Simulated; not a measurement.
# Phonons of LaAgAu in the AlB2 type

The plan: relax LaAgAu in the AlB2 type, check its phonons, and, if the lattice is stable, compute its Eliashberg function and ρ(T).

Method: DFT PBE, scalar-relativistic, plane waves, PAW; PAW set soft_1.

The structure was built from a prototype and need not be the compound's stable phase.

### 1. Set-up

It takes space group P-6m2 (No. 187, hexagonal). Conventional cell: a = 4.275 Å, b = 4.275 Å, c = 4.489 Å, α = 90.00°, β = 90.00°, γ = 120.00°. Nearest to La lie 6 Au at 3.34 Å and 6 Ag at 3.34 Å. Nearest to Ag lie 3 Au at 2.47 Å and 6 La at 3.34 Å. Au has 3 Ag at 2.47 Å and 6 La at 3.34 Å nearest. Farther neighbours are not listed.

### 2. Rough relaxation

The start is far from rest, so a relaxation with loose thresholds does the first part.

input.yaml

```yaml
crystal:
  lattice:
    - [4.27518, 0.0, 0.0]
    - [-2.13759, 3.70241, 0.0]
    - [0.0, 0.0, 4.48894]
  atoms:
    - { symbol: La, position: [0.0, 0.0, 0.0] }
    - { symbol: Ag, position: [0.33333333, 0.66666667, 0.5] }
    - { symbol: Au, position: [0.66666667, 0.33333333, 0.5] }
kpoints:
  mp_grid: { grid: [6, 6, 4] }
hamiltonian:
  xc: pbe
  pseudopotentials: { kind: paw, paw: { folder: soft_1 } }
scf:
  occupations: { method: gaussian, width: 0.1 }
output:
  forces: true
  stress: true
  eigenvalues: true
relax:
  adjacent_minimum: "off"
  f_tol: 0.05
  max_steps: 80
  cell: { stress_tol: 0.5 }
```

Run with:

```console
$ dft run input.yaml --threads 4 --pin off --max-ram 12288MiB --backend cpu --events-out ev --progress --plain --runs-dir out
```

Numbers of over 12 decimals in the logs are rounded to 6 here.

Output:

```text
The last accepted step is kept in <dir> (removed where the run ends without a failure and the disk answers)
Engine: dft, x86_64-unknown-linux-gnu
Pseudopotentials: kind: paw
Pseudopotential: La, paw, valence charge 11, recommended cutoff 420 eV (normal), soft_1/La.paw
Pseudopotential: Ag, paw, valence charge 19, recommended cutoff 420 eV (normal), soft_1/Ag.paw
Pseudopotential: Au, paw, valence charge 19, recommended cutoff 420 eV (normal), soft_1/Au.paw
Functional definition: PBE
  parameter kappa = 0.804
  parameter beta = 0.066725
  exchange = pbe_x(kappa = kappa, mu = beta*pi^2/3)
  correlation = pbe_c(beta = beta)
Crystal: 3 atoms, lattice volume = 71.053 Å³
Basis set: ecut = 420 eV, 1413 PW (Γ), exchange–correlation on 60×60×64 points (8 copies of the dense FFT grid, shifted against one another)
Bands: 30, of which v1, the nominal top of the filled ones, is band 25 counted from 1 (24 counted from 0)
Symmetry: 12 space group operations
Space group: P-6m2 (ITA 187), of the structure as read, at distance tolerance 4.1e-5 Å
k-points: 21 of 144 (time reversal used)
Non-local potential: La, projectors of the file, l = 0: 3, l = 1: 2, l = 2: 2, l = 3: 3
Non-local potential: Ag, projectors of the file, l = 0: 3, l = 1: 2, l = 2: 2, l = 3: 1
Non-local potential: Au, projectors of the file, l = 0: 3, l = 1: 2, l = 2: 2, l = 3: 1
PAW form: soft (Blöchl's): semilocal exchange-correlation on the pseudo side does not see the compensation charge
PAW one-centre angular grid: La, 590 points (default); XC on 64 Gauss nodes
PAW one-centre angular grid: Ag, 590 points (default); XC on 64 Gauss nodes
PAW one-centre angular grid: Au, 590 points (default); XC on 64 Gauss nodes
Initial density: superposition of atomic densities (chi_scale 0.1, normalization cell, long waves kept (reshape's long-wave potential 0.00 eV rms))
Initial wavefunctions: pseudopotential atomic-orbital guess
Functional: x = pbe(κ = 0.804, μ = 0.219515), c = pbe(β = 0.066725)
SCF iter   1: F=—  HF=-27010.874224 eV  |F-HF|=—  |Δ(HF+E_count)|=         —  Δρ=6.53e-1  dr2=5.87e2  ethr=3.10e-3  ⟨swp⟩=3.4  Hψ=2043  notcnv=0
preconditioner: auto → Kerker (q_TF=auto, 2.564 Å⁻¹)  [metal: Δε(μ)=0.002 eV  Ē_g=5.444 eV  σ=0.100 eV  W_gap=0.01  n_scr=20 (ndim 8)  ℏωp=24.5 eV  f_vac=0.000  D(μ)=41.36/eV (n_scr^D=1268)]
SCF iter   2: F=—  HF=-26995.160515 eV  |F-HF|=—  |Δ(HF+E_count)|=    1.57e1  Δρ=2.14e-1  dr2=4.85e1  ethr=3.10e-3  ⟨swp⟩=5.2  Hψ=4167  notcnv=0
automatic band count: the SCF goes on with 35 bands, as 30 were too few: the levels above may hold too much charge
SCF iter   3: F=—  HF=-26994.462313 eV  |F-HF|=—  |Δ(HF+E_count)|=   6.98e-1  Δρ=1.66e-1  dr2=2.69e1  ethr=3.10e-3  ⟨swp⟩=2.0  Hψ=991  notcnv=0  defer=7
SCF iter   4: F=—  HF=-26994.008137 eV  |F-HF|=—  |Δ(HF+E_count)|=   4.54e-1  Δρ=1.28e-1  dr2=1.55e1  ethr=3.10e-3  ⟨swp⟩=2.7  Hψ=1357  notcnv=0  defer=8
SCF iter   5: F=—  HF=-26993.163742 eV  |F-HF|=—  |Δ(HF+E_count)|=   8.44e-1  Δρ=4.43e-2  dr2=1.43e0  ethr=3.10e-3  ⟨swp⟩=2.4  Hψ=1041  notcnv=0  defer=23
SCF iter   6: F=—  HF=-26992.907936 eV  |F-HF|=—  |Δ(HF+E_count)|=   2.56e-1  Δρ=2.25e-2  dr2=5.35e-1  ethr=2.91e-3  ⟨swp⟩=2.0  Hψ=958  notcnv=0  defer=26
SCF iter   7: F=—  HF=-26992.841240 eV  |F-HF|=—  |Δ(HF+E_count)|=   6.67e-2  Δρ=1.61e-2  dr2=2.58e-1  ethr=1.09e-3  ⟨swp⟩=2.0  Hψ=897  notcnv=0  defer=26
SCF iter   8: F=—  HF=-26992.801792 eV  |F-HF|=—  |Δ(HF+E_count)|=   3.94e-2  Δρ=1.08e-2  dr2=1.01e-1  ethr=5.27e-4  ⟨swp⟩=2.0  Hψ=932  notcnv=0  defer=26
SCF iter   9: F=—  HF=-26992.773440 eV  |F-HF|=—  |Δ(HF+E_count)|=   2.84e-2  Δρ=3.77e-3  dr2=9.00e-3  ethr=2.06e-4  ⟨swp⟩=2.3  Hψ=1300  notcnv=0  defer=28
SCF iter  10: F=—  HF=-26992.770285 eV  |F-HF|=—  |Δ(HF+E_count)|=   3.15e-3  Δρ=1.70e-3  dr2=1.90e-3  ethr=1.84e-5  ⟨swp⟩=2.0  Hψ=1227  notcnv=0  defer=28
SCF iter  11: F=—  HF=-26992.769446 eV  |F-HF|=—  |Δ(HF+E_count)|=   8.39e-4  Δρ=4.28e-4  dr2=1.31e-4  ethr=3.88e-6  ⟨swp⟩=2.0  Hψ=1244  notcnv=0  defer=28
SCF iter  12: F=—  HF=-26992.769420 eV  |F-HF|=—  |Δ(HF+E_count)|=   2.60e-5  Δρ=3.28e-4  dr2=8.84e-5  ethr=2.68e-7  ⟨swp⟩=1.0  Hψ=707  notcnv=0  defer=28
SCF iter  13: F=—  HF=-26992.769429 eV  |F-HF|=—  |Δ(HF+E_count)|=   9.41e-6  Δρ=7.14e-5  dr2=3.92e-6  ethr=1.80e-7  ⟨swp⟩=2.0  Hψ=1049  notcnv=0  defer=28
SCF iter  14: F=-26992.769428 eV  HF=-26992.769428 eV  |F-HF|=1.67e-8  |Δ(HF+E_count)|=   1.50e-6  Δρ=6.51e-6  dr2=3.96e-8  ethr=2.04e-10  ⟨swp⟩=9.8  Hψ=3892  notcnv=0
SCF 1 converged in 14 iterations: F = -26992.769428 eV  dr2 = 3.96e-8
  greatest PAW one-centre occupation: 1.002 electrons in one spin orbital (limit 2), on the Ag atom at site 1 (counted from 0), in its partial waves of l = 0
relax step   1: F+E_penalty+E_count = -26992.76942785 eV  Δ(F+E_penalty+E_count) = +0.000e0 eV  max|allowed force component| = 1.665e-16 eV/Å  Δτ_max = 0.0000 Å  P = +14.501 GPa  Ω = 71.053 Å³  (14 SCF iters, dr2 threshold 1.00e-7 eV, accepted)
Crystal: 3 atoms, lattice volume = 77.097 Å³
Basis set: ecut = 420 eV, 1533 PW (Γ), exchange–correlation on 60×60×64 points (8 copies of the dense FFT grid, shifted against one another)
Bands: 35, of which v1, the nominal top of the filled ones, is band 25 counted from 1 (24 counted from 0)
Initial density: handed on by an earlier stage of this run
Initial wavefunctions: those handed on with the density
iter 1 solved again at ethr=6.36e-4 eV; its pass at ethr=3.10e-3 eV (dr2=3.12e-1 eV) is discarded
SCF iter   1: F=—  HF=-26993.527691 eV  |F-HF|=—  |Δ(HF+E_count)|=         —  Δρ=1.24e-2  dr2=3.11e-1  ethr=6.36e-4  ⟨swp⟩=1.3  Hψ=4259  notcnv=0
preconditioner: auto → Kerker (q_TF=auto, 2.530 Å⁻¹)  [metal: Δε(μ)=0.075 eV  Ē_g=8.487 eV  σ=0.100 eV  W_gap=0.37  n_scr=20 (ndim 8)  ℏωp=23.5 eV  f_vac=0.000  D(μ)=1.52/eV (n_scr^D=8)]
SCF iter   2: F=—  HF=-26993.467236 eV  |F-HF|=—  |Δ(HF+E_count)|=   6.05e-2  Δρ=5.55e-3  dr2=6.52e-2  ethr=6.35e-4  ⟨swp⟩=2.6  Hψ=1167  notcnv=0
preconditioner: auto → Resta (q_TF=auto, 2.530 Å⁻¹)  ε∞=9.0  [insulator: Δε(μ)=0.158 eV  Ē_g=8.301 eV  σ=0.100 eV  W_gap=0.53  n_scr=20 (ndim 8)  ℏωp=23.5 eV  f_vac=0.000  D(μ)=1.64/eV (n_scr^D=8)  ε∞_Penn≈9.0]
SCF iter   3: F=—  HF=-26993.451366 eV  |F-HF|=—  |Δ(HF+E_count)|=   1.59e-2  Δρ=1.97e-3  dr2=5.94e-3  ethr=1.33e-4  ⟨swp⟩=1.6  Hψ=952  notcnv=0
SCF iter   4: F=—  HF=-26993.449707 eV  |F-HF|=—  |Δ(HF+E_count)|=   1.66e-3  Δρ=8.79e-4  dr2=5.69e-4  ethr=1.21e-5  ⟨swp⟩=2.1  Hψ=1373  notcnv=0  defer=2
SCF iter   5: F=—  HF=-26993.449598 eV  |F-HF|=—  |Δ(HF+E_count)|=   1.09e-4  Δρ=2.21e-4  dr2=3.86e-5  ethr=1.16e-6  ⟨swp⟩=2.0  Hψ=1143  notcnv=0  defer=2
[...]
Basis set: ecut = 420 eV, 1521 PW (Γ), exchange–correlation on 60×60×64 points (8 copies of the dense FFT grid, shifted against one another)
iter 1 solved again at ethr=2.62e-5 eV; its pass at ethr=3.10e-3 eV (dr2=1.29e-2 eV) is discarded
SCF iter   1: F=—  HF=-26993.689171 eV  |F-HF|=—  |Δ(HF+E_count)|=         —  Δρ=3.53e-3  dr2=1.17e-2  ethr=2.62e-5  ⟨swp⟩=2.0  Hψ=4760  notcnv=0
preconditioner: auto → Resta (q_TF=auto, 2.530 Å⁻¹)  ε∞=9.4  [insulator: Δε(μ)=0.170 eV  Ē_g=8.134 eV  σ=0.100 eV  W_gap=0.55  n_scr=20 (ndim 8)  ℏωp=23.6 eV  f_vac=0.000  D(μ)=2.80/eV (n_scr^D=20)  ε∞_Penn≈9.4]
SCF iter   2: F=—  HF=-26993.686696 eV  |F-HF|=—  |Δ(HF+E_count)|=   2.48e-3  Δρ=2.05e-3  dr2=4.04e-3  ethr=2.38e-5  ⟨swp⟩=1.1  Hψ=737  notcnv=0
SCF iter   3: F=—  HF=-26993.685797 eV  |F-HF|=—  |Δ(HF+E_count)|=   8.98e-4  Δρ=2.52e-4  dr2=2.85e-5  ethr=8.24e-6  ⟨swp⟩=2.0  Hψ=1164  notcnv=0
SCF iter   4: F=—  HF=-26993.685819 eV  |F-HF|=—  |Δ(HF+E_count)|=   2.15e-5  Δρ=8.42e-5  dr2=5.17e-6  ethr=5.81e-8  ⟨swp⟩=2.0  Hψ=1249  notcnv=0
SCF iter   5: F=—  HF=-26993.685821 eV  |F-HF|=—  |Δ(HF+E_count)|=   2.43e-6  Δρ=5.81e-5  dr2=2.30e-6  ethr=1.05e-8  ⟨swp⟩=2.0  Hψ=1210  notcnv=0
SCF iter   6: F=-26993.685821 eV  HF=-26993.685821 eV  |F-HF|=2.64e-8  |Δ(HF+E_count)|=   1.91e-7  Δρ=1.29e-5  dr2=2.05e-7  ethr=6.12e-10  ⟨swp⟩=5.0  Hψ=3890  notcnv=0
SCF 3 converged in 6 iterations: F = -26993.685821 eV  dr2 = 2.05e-7
  greatest PAW one-centre occupation: 1.001 electrons in one spin orbital (limit 2), on the Ag atom at site 1 (counted from 0), in its partial waves of l = 0
relax step   3: F+E_penalty+E_count = -26993.68582111 eV  Δ(F+E_penalty+E_count) = -2.362e-1 eV  max|allowed force component| = 7.633e-17 eV/Å  Δτ_max = 0.0000 Å  P = +1.349 GPa  Ω = 76.979 Å³  energy of the carried Pulay correction = -2.094e-3 eV  (6 SCF iters, dr2 threshold 3.00e-7 eV, accepted)
[...]
relax step   4: F+E_penalty+E_count = -26993.81135029 eV  Δ(F+E_penalty+E_count) = -1.255e-1 eV  max|allowed force component| = 3.238e-17 eV/Å  Δτ_max = 0.0000 Å  P = +0.633 GPa  Ω = 76.040 Å³  energy of the carried Pulay correction = -2.002e-3 eV  (7 SCF iters, dr2 threshold 3.00e-7 eV, accepted)
[...]
relax step   5: F+E_penalty+E_count = -26993.86722842 eV  Δ(F+E_penalty+E_count) = -5.588e-2 eV  max|allowed force component| = 2.467e-17 eV/Å  Δτ_max = 0.0000 Å  P = +0.344 GPa  Ω = 74.648 Å³  energy of the carried Pulay correction = -1.768e-3 eV  (7 SCF iters, dr2 threshold 3.00e-7 eV, accepted)
[...]
relax step   6: F+E_penalty+E_count = -26993.86789616 eV  Δ(F+E_penalty+E_count) = -6.677e-4 eV  max|allowed force component| = 1.850e-17 eV/Å  Δτ_max = 0.0000 Å  P = +0.041 GPa  Ω = 74.793 Å³  energy of the carried Pulay correction = -1.827e-3 eV  (5 SCF iters, dr2 threshold 3.00e-7 eV, accepted)
Basis set: ecut = 420 eV, 1477 PW (Γ), exchange–correlation on 72×72×54 points (8 copies of the dense FFT grid, shifted against one another)
Initial wavefunctions: pseudopotential atomic-orbital guess (no wavefunctions were taken with the density)
iter 1 solved again at ethr=2.50e-7 eV; its pass at ethr=3.10e-3 eV (dr2=1.23e-4 eV) is discarded
SCF iter   1: F=—  HF=-26993.862216 eV  |F-HF|=—  |Δ(HF+E_count)|=         —  Δρ=2.35e-3  dr2=1.19e-4  ethr=2.50e-7  ⟨swp⟩=3.0  Hψ=4546  notcnv=0
preconditioner: auto → Kerker (q_TF=auto, 2.543 Å⁻¹)  [metal: Δε(μ)=0.055 eV  Ē_g=8.225 eV  σ=0.100 eV  W_gap=0.30  n_scr=20 (ndim 8)  ℏωp=23.9 eV  f_vac=0.000  D(μ)=3.57/eV (n_scr^D=26)]
SCF iter   2: F=—  HF=-26993.871808 eV  |F-HF|=—  |Δ(HF+E_count)|=   9.59e-3  Δρ=1.19e-3  dr2=3.07e-5  ethr=2.44e-7  ⟨swp⟩=2.0  Hψ=993  notcnv=0
SCF iter   3: F=—  HF=-26993.874966 eV  |F-HF|=—  |Δ(HF+E_count)|=   3.16e-3  Δρ=1.90e-4  dr2=2.25e-6  ethr=6.26e-8  ⟨swp⟩=2.2  Hψ=1027  notcnv=0
SCF iter   4: F=—  HF=-26993.875040 eV  |F-HF|=—  |Δ(HF+E_count)|=   7.49e-5  Δρ=1.49e-5  dr2=1.82e-7  ethr=4.60e-9  ⟨swp⟩=2.0  Hψ=1117  notcnv=0
SCF iter   5: F=—  HF=-26993.875041 eV  |F-HF|=—  |Δ(HF+E_count)|=   1.66e-7  Δρ=5.97e-6  dr2=4.99e-8  ethr=3.72e-10  ⟨swp⟩=2.5  Hψ=1176  notcnv=0
SCF iter   6: F=—  HF=-26993.875041 eV  |F-HF|=—  |Δ(HF+E_count)|=   4.14e-9  Δρ=2.57e-6  dr2=1.10e-8  ethr=1.02e-10  ⟨swp⟩=1.9  Hψ=1004  notcnv=0
SCF iter   7: F=-26993.875041 eV  HF=-26993.875041 eV  |F-HF|=2.36e-10  |Δ(HF+E_count)|=  3.82e-10  Δρ=7.87e-7  dr2=6.63e-10  ethr=6.12e-12  ⟨swp⟩=4.0  Hψ=2316  notcnv=0
SCF 7 converged in 7 iterations: F = -26993.875041 eV  dr2 = 6.63e-10
relax step   7: F+E_penalty+E_count = -26993.87504063 eV  Δ(F+E_penalty+E_count) = -7.144e-3 eV  max|allowed force component| = 2.159e-17 eV/Å  Δτ_max = 0.0000 Å  P = +0.213 GPa  Ω = 74.793 Å³  stress off target by 3.12e-1 GPa  SCF on the basis re-selected at this cell (its energy is not comparable with the rows above)  (7 SCF iters)
basis re-selected at this cell: Δ(F+E_penalty+E_count) = -7.144e-3 eV, ΔP = +0.172 GPa vs the last step (what re-selecting the basis moved, of the pressure what is left beyond the Pulay correction that the steps carried, after the strain that the cell walked since its last selection, with what the two solves' SCF thresholds leave and, on support functions, any second-order correction that the steps lacked; it is no measure of the basis error at this ecutwfc). The dense FFT grid was sized anew with the basis: this SCF ran on 36×36×27 points, the steps before it on 30×30×32, so part of this shift can come from that change (see relax.cell in the input reference). [rest of the remark cut]
SCF converged after 7 iterations
Free energy (F): -26993.875041 eV
Harris-Foulkes:  -26993.875041 eV  (|F-HF|=2.36e-10)
Internal energy: -26993.857221 eV  (E = F + TS)
E sigma→0 (E₀):  -26993.866131 eV
Entropy (-TS):   -0.017820 eV (-5.940 meV/atom)
Fermi energy:    13.984123 eV
--- Per-component energies (eV) ---
  E_band       = -653.291805
  E_kinetic    = 1229.705529
  E_local      = -5646.141103  (includes V_loc(G=0)·N_el)
  E_nonlocal   = 214.833645
  E_hartree    = 2562.908037
  E_xc         = -517.443294
  E_vxc        = -607.988053  (∫ρ·V_xc dr)
  E_paw        = -19102.929863  (= ΣΔE_a)
  E_vpaw       = -969.521218  (= ΣTr[D̂ρ^β])
  E_aug_tail   = 0.001938  (compensation charges beyond the density's cutoff)
  E_ewald      = -5734.792109
  E_smearing   = -0.017820  (= −TS)
  E_closure    = -0.000000  (closes the sum)
  Σ components = -26993.875041   (vs F -26993.875041, Δ=0.00e0)
--- Forces (eV/Å), atoms counted from 1 ---
  atom   1  La     0.00000000     0.00000000     0.00000000
  atom   2  Ag    -0.00000000    -0.00000000    -0.00000000
  atom   3  Au    -0.00000000    -0.00000000    -0.00000000
  max |Σ_I F_I| component: 5.09e-17 eV/Å
--- Stress (GPa, compression-positive) ---
        0.311686      -0.000000       0.000000
       -0.000000       0.311686       0.000000
        0.000000       0.000000       0.017125
  P = ⅓ Tr σ = 0.2135 GPa (2.135 kbar)
--- Band table (eV; the first three rows and the last of 21) ---
  k-point 0: bands = [... 21 lower, 10.2312, 10.2312, 14.0200, 14.0200, 14.4366, 15.3280, 15.5657, 15.5657, ... 6 higher]
  k-point 1: bands = [... 21 lower, 10.2700, 10.2700, 14.5926, 14.7663, 14.7663, 15.2874, 15.3885, 15.6300, ... 6 higher]
  k-point 2: bands = [... 21 lower, 10.6102, 11.2526, 11.7947, 15.2707, 15.2707, 15.3882, 15.5275, 15.7541, ... 6 higher]
  k-point 20: bands = [... 21 lower, 11.1366, 11.1850, 11.6030, 14.1539, 14.2612, 15.3932, 15.6314, 15.6417, ... 6 higher]
--- Relaxed structure (6 steps of the walk, 6 accepted, 1 SCFs on fresh bases) ---
  F+E_penalty+E_count = -26993.87504063 eV   max|allowed force component| = 2.159e-17 eV/Å   (the final SCF, on the basis selected at the relaxed cell)
  cell:  # Å, volume = 74.7933 Å³
    - [4.792972, 0, 0.0]
    - [-2.396486, 4.150835, 0.0]
    - [0.0, 0.0, 3.759432]
  atoms:
    - { symbol: La, position: [0, 0, 0.0] }
    - { symbol: Ag, position: [0.333333, 0.666667, 0.500000] }
    - { symbol: Au, position: [0.666667, 0.333333, 0.500000] }
```

Wall time 12 s (4 threads of Intel Xeon at 2.60GHz (Ice Lake), shared host); peak memory 0.48 GiB.

The steps of the relaxation:

```tsv
step	energy less that of the first step (eV)	largest force component (eV/Å)	pressure (GPa)	volume (Å³)
1	0.0000	0.0000	14.50	71.05
2	-0.6802	0.0000	3.25	77.10
3	-0.9164	0.0000	1.35	76.98
4	-1.0419	0.0000	0.63	76.04
5	-1.0978	0.0000	0.34	74.65
6	-1.0985	0.0000	0.04	74.79
7*	-1.1056	0.0000	0.21	74.79
```

Relaxation steps marked * repeat the geometry before them on a plane-wave basis chosen anew for their cell, so energy and pressure can jump there.

Forces are held to the 12 operations that the run works with; a distortion that breaks them can't arise in this run.

```tsv
cell as run	before	after	change
a (Å)	4.275	4.793	+12.1 %
b (Å)	4.275	4.793	+12.1 %
c (Å)	4.489	3.759	-16.3 %
volume (Å³/atom)	23.68	24.93	+5.3 %
```

The relaxed structure:

```xyz
3
Lattice="4.7930 0.0000 0.0000 -2.3965 4.1508 0.0000 0.0000 0.0000 3.7594" Properties=species:S:1:pos:R:3 pbc="T T T"
La    0.0000    0.0000    0.0000
Ag    0.0000    2.7672    1.8797
Au    2.3965    1.3836    1.8797
```

Numbers from this step:

```yaml
pressure: 0.2135 GPa
volume_per_atom: 24.93 Å³/atom
metallic_on_mesh: yes
gap_on_the_k_mesh: 0 eV
```

The largest force is now zero by symmetry and the largest stress component 0.31 GPa.

### 3. Relaxation

The structure is brought to rest under this functional.

input.yaml, the sections that differ from step 2:

```yaml
crystal:
  lattice:
    - [4.7929716547, 0.0, 0.0]
    - [-2.3964858274, 4.1508352126, 0.0]
    - [0.0, 0.0, 3.7594321823]
  atoms:
    - { symbol: La, position: [0.0, 0.0, 0.0] }
    - { symbol: Ag, position: [0.3333333333, 0.6666666667, 0.5] }
    - { symbol: Au, position: [0.6666666667, 0.3333333333, 0.5] }
kpoints:
  mp_grid: { grid: [9, 9, 8] }
relax:
  adjacent_minimum: "off"
  f_tol: 0.005
  max_steps: 80
  cell: { stress_tol: 0.05 }
# hamiltonian, scf, output: as in step 2
```

Output:

```text
[the first part of the log is left out]
  E_vxc        = -608.068213  (∫ρ·V_xc dr)
  E_paw        = -19102.723905  (= ΣΔE_a)
  E_vpaw       = -969.196410  (= ΣTr[D̂ρ^β])
  E_aug_tail   = 0.001937  (compensation charges beyond the density's cutoff)
  E_ewald      = -5744.451203
  E_smearing   = -0.013575  (= −TS)
  E_closure    = 0.000000  (closes the sum)
  Σ components = -26993.887865   (vs F -26993.887865, Δ=0.00e0)
[...]
--- Stress (GPa, compression-positive) ---
       -0.021882       0.000000      -0.000000
        0.000000      -0.021882       0.000000
       -0.000000       0.000000      -0.000458
  P = ⅓ Tr σ = -0.0147 GPa (-0.147 kbar)
--- Band table (eV; the first three rows and the last of 60) ---
[...]
--- Relaxed structure (3 steps of the walk, 3 accepted, 1 SCFs on fresh bases) ---
[...]
cell:  # Å, volume = 74.5445 Å³
    - [4.796773, 2.889059038715325e-11, -4.351035660230465e-19]
    - [-2.398387, 4.154127, 2.1755178301379283e-19]
    - [-3.4127937041612603e-19, 0, 3.740988]
  atoms:
    - { symbol: La, position: [0, 0, 0] }
    - { symbol: Ag, position: [0.333333, 0.666667, 0.5] }
    - { symbol: Au, position: [0.666667, 0.333333, 0.5] }
```

Elapsed: 16 s, on 4 threads; peak memory 0.56 GiB.

Relaxation path:

```tsv
step	energy less that of the first step (eV)	largest force component (eV/Å)	pressure (GPa)	volume (Å³)
1	0.0000	0.0000	-0.14	74.79
2	-0.0003	0.0000	0.08	74.47
3	-0.0004	0.0000	-0.01	74.54
4	-0.0003	0.0000	-0.01	74.54
```

The log counts 1 steps on a newly chosen plane-wave basis, not all of them marked here; energy and pressure can jump at such steps.

```tsv
conventional cell, symmetrised	before	after	change
a (Å)	4.793	4.797	+0.1 %
b (Å)	4.793	4.797	+0.1 %
c (Å)	3.759	3.741	-0.5 %
volume (Å³/atom)	24.93	24.85	-0.3 %
```

Final coordinates:

```xyz
3
Lattice="4.7968 0.0000 0.0000 -2.3984 4.1541 0.0000 0.0000 0.0000 3.7410" Properties=species:S:1:pos:R:3 pbc="T T T"
La    0.0000    0.0000    0.0000
Ag    0.0000    2.7694    1.8705
Au    2.3984    1.3847    1.8705
```

Numbers from this step:

```
pressure        : -0.01474 GPa
volume per atom : 24.85 Å³/atom
```

The largest force is now zero by symmetry and the largest stress component 0.022 GPa.

(Part 1 of 3 ends here.)

[Logs are printed without paths, hosts, clocks, repeated set-up lines and the standing remarks that a program may print on its own settings, such as how far it seeks lower states.]

[Hosts, paths, dates, database ids (printed as entryN), source tags and the programs' standing remarks are cut or masked in the printed files.]
